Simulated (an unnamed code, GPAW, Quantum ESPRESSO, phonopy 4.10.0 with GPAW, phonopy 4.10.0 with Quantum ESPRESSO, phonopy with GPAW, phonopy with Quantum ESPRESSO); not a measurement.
**LiTa (Pm-3m): modes at Γ in several programs**

Is this structure of LiTa (Pm-3m) stable at the zone centre, and do the programs agree?

Program: Quantum ESPRESSO 7.5. Level of theory: DFT PBEsol, scalar-relativistic, plane waves, PseudoDojo norm-conserving pseudopotentials (first level). Results are calculated unless marked as measured.

The structure was built from a prototype and need not be the compound's stable phase.

## Step 1: The structure

It takes space group Pm-3m (No. 221, cubic). Conventional cell: a = 3.334 Å, b = 3.334 Å, c = 3.334 Å, α = 90.00°, β = 90.00°, γ = 90.00°. Li has 8 Ta at 2.89 Å nearest. Nearest to Ta lie 8 Li at 2.89 Å. Farther neighbours are not listed.

## Step 2: A probe with smearing

A cheap run with smearing and empty bands tells whether the crystal has a gap, which sets the smearing width and the k meshes later on.

This step: DFT PBEsol, scalar-relativistic, plane waves, PAW; PAW set soft_1 (unnamed code).

The input, input.yaml:

```yaml
crystal:
  lattice:
    - [3.33372218, 0.0, 0.0]
    - [0.0, 3.33372218, 0.0]
    - [0.0, 0.0, 3.33372218]
  atoms:
    - { symbol: Li, position: [0.0, 0.0, 0.0] }
    - { symbol: Ta, position: [0.5, 0.5, 0.5] }
kpoints:
  mp_grid: { grid: [6, 6, 6] }
hamiltonian:
  xc: pbesol
  pseudopotentials: { kind: paw, paw: { folder: soft_1 }, xc_functional: pbe }
scf:
  occupations: { method: gaussian, width: 0.1 }
output:
  forces: true
  stress: true
  eigenvalues: true
```

Launch:

```console
> dft run input.yaml --threads 4 --pin off --max-ram 9216MiB --backend cpu --events-out ev --progress --plain --runs-dir out
```

Then come: the level's own cell, Quantum ESPRESSO PBEsol; displaced cells, Quantum ESPRESSO PBEsol (own cell); force constants by phonopy, Quantum ESPRESSO PBEsol (own cell); displaced cells, GPAW LDA szp(dzp); from forces to phonons, GPAW LDA szp(dzp); side by side: Quantum ESPRESSO PBEsol PseudoDojo 66 (own cell) and GPAW LDA szp(dzp); the ladder. Settings of the main run: X PBEsol, P PseudoDojo norm-conserving, cutoff 66 Ry, smearing width 0.00735 Ry, 12×12×12 k-mesh, own relaxed cell on, 1×1×1 supercell, displacement 0.03 Å, n displaced cells 2.

**Question.** What will these runs give for the highest and lowest optical mode, Quantum ESPRESSO PBEsol PseudoDojo 66 (own cell)?

2 atoms give 6 modes, of which three are translations at zero and 3 are optical. In the optical mode the centre of mass rests, so Li takes the share M(Ta)/(M(Li) + M(Ta)) = 96 % of the kinetic energy. With Quantum ESPRESSO PBEsol the optical modes of LiTa at the zone centre lie at 495 cm⁻¹, so it is stable at Γ.

```
highest and lowest optical mode, Quantum ESPRESSO PBEsol PseudoDojo 66 (own cell) : 495 and 495 cm⁻¹
highest and lowest optical mode, GPAW LDA szp(dzp)                                : 497 and 497 cm⁻¹
highest optical zone-centre mode (no LO-TO term) (first level)                    : 494.6 cm⁻¹
```

In the first level's cell, GPAW LDA szp(dzp) misses Quantum ESPRESSO PBEsol PseudoDojo 66 by 0.49 % of its highest frequency (root mean square). The levels ran on unlike k meshes (12×12×12 and 14×14×14), which enters the differences in a metal. Where modes are paired by rank, a crossing of modes can hide larger changes than these shares show. No row of the table has an imaginary mode at the zone centre; other wavevectors were not solved. These are harmonic frequencies at zero temperature: anharmonic shifts and linewidths and thermal expansion are left out. Spin-orbit coupling is left out, which can matter for the heavy elements here. In a metal the frequencies hang on the k mesh and the smearing, most of all near Kohn anomalies. The unnamed code's run uses PAW files made for PBE under another functional. The structure is a hypothetical one, built on a prototype. The electrons are smeared by 0.1 eV in the forces, which acts like an electron temperature; in a metal or semimetal, modes can move by several per cent with it and with the k mesh.

Wall times in the study that this comes from, which may hold more runs than are used here (LiTa, 2 atoms), on shared hosts:

| program | run | level | k-mesh | cutoff | basis | supercell | hardware | wall time |
| --- | --- | --- | --- | --- | --- | --- | --- | --- |
| unnamed code | SCF | PBEsol | 6×6×6 | 420 eV | – | – | 4 threads of Arm Neoverse V2 | 0.4 s |

[Host names and launcher messages were left out of these logs when they were recorded.]

[Logs are printed without paths, hosts, clocks, repeated set-up lines and the standing remarks that a program may print on its own settings, such as how far it seeks lower states.]

[Hosts, paths, dates, database ids (printed as entryN), source tags and the programs' standing remarks are cut or masked in the printed files.]
